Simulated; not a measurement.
Entries from a set of simulations; values are calculated unless marked as measured.

**1T-ZrSe2 monolayer in a perpendicular field**

The cell holds 3 atoms: 2 Se and 1 Zr. Cell: a = 3.755 Å, b = 3.755 Å, c = 21.188 Å, α = 90.0°, β = 90.0°, γ = 120.0°. Vacuum lies along c.

```
method                                     : plane-wave DFT, PBE-D3(BJ), built-in PAW (and 1 further level or step)
program                                    : unnamed code
settings of one run                        : cutoff 420 eV, 12×12×1 k-mesh, smearing width 0.02585 eV, 1 layers, stack 1T-ZrSe2 monolayer
cost                                       : 4 runs, 66 s in all on 2 threads of Arm Neoverse V2, shared host (the runs of this entry)
notes                                      : The program’s warnings: xc potential rough in thin density. Semilocal functionals give gaps that are too small, and excitons are not included. Spin-orbit coupling is left out.
gap without field                          : 0.380 eV
ionisation energy, upper face              : 5.52 eV
electron affinity, upper face              : 5.14 eV
equivalent conductor thickness, atoms held : 5.27 Å
```

The induced dipole equals that of a perfect conductor 5.27 Å thick, while the outer atoms lie 3.19 Å apart; an out-of-plane ε follows only once a thickness t is chosen, by 1 − 1/ε = 5.27 Å / t. The gap stays within 0.01 eV of 0.38 eV over the fields run, up to 0.1 V/Å in size.

### Honeycomb AsSb monolayer in a perpendicular field

The cell holds 2 atoms: 1 Sb and 1 As. Cell: a = 3.823 Å, b = 3.823 Å, c = 19.520 Å, α = 90.0°, β = 90.0°, γ = 120.0°. Vacuum lies along c.

```
Sb As
1.0
     3.82255    0.00000    0.00000
    -1.91127    3.31042    0.00000
     0.00000    0.00000   19.51985
Sb As
1 1
Direct
  0.66667 0.33333 0.46107
  0.33333 0.66667 0.53893
```

```
method                                     : plane-wave DFT, PBE-D3(BJ), built-in PAW (and 1 further level or step)
program                                    : unnamed code
settings of one run                        : cutoff 420 eV, 12×12×1 k-mesh, smearing width 0.02585 eV, 1 layers, stack honeycomb AsSb monolayer
cost                                       : 4 runs, 63 s in all on 2 threads of Arm Neoverse V2, shared host (the runs of this entry)
notes                                      : The program’s warnings: xc potential rough in thin density. Semilocal functionals give gaps that are too small, and excitons are not included. Spin-orbit coupling is left out, which matters for the bands of elements this heavy.
gap without field                          : 1.40 eV
ionisation energy, upper face              : 5.21 eV
electron affinity, upper face              : 3.81 eV
step between the vacuum levels             : 0.348 eV
equivalent conductor thickness, atoms held : 4.28 Å
```

The induced dipole equals that of a perfect conductor 4.28 Å thick, while the outer atoms lie 1.52 Å apart; an out-of-plane ε follows only once a thickness t is chosen, by 1 − 1/ε = 4.28 Å / t. The two faces differ: the vacuum level above lies 0.35 eV higher than the one below.

[Logs are printed without paths, hosts, clocks, repeated set-up lines and the standing remarks that a program may print on its own settings, such as how far it seeks lower states.]

[Hosts, paths, dates, database ids (printed as entryN), source tags and the programs' standing remarks are cut or masked in the printed files.]

[Maps of the electrostatic potential energy from the program leave out the sawtooth potential of an applied field or a dipole correction, so their vacuum need not be flat; planar profiles and work functions include it.]
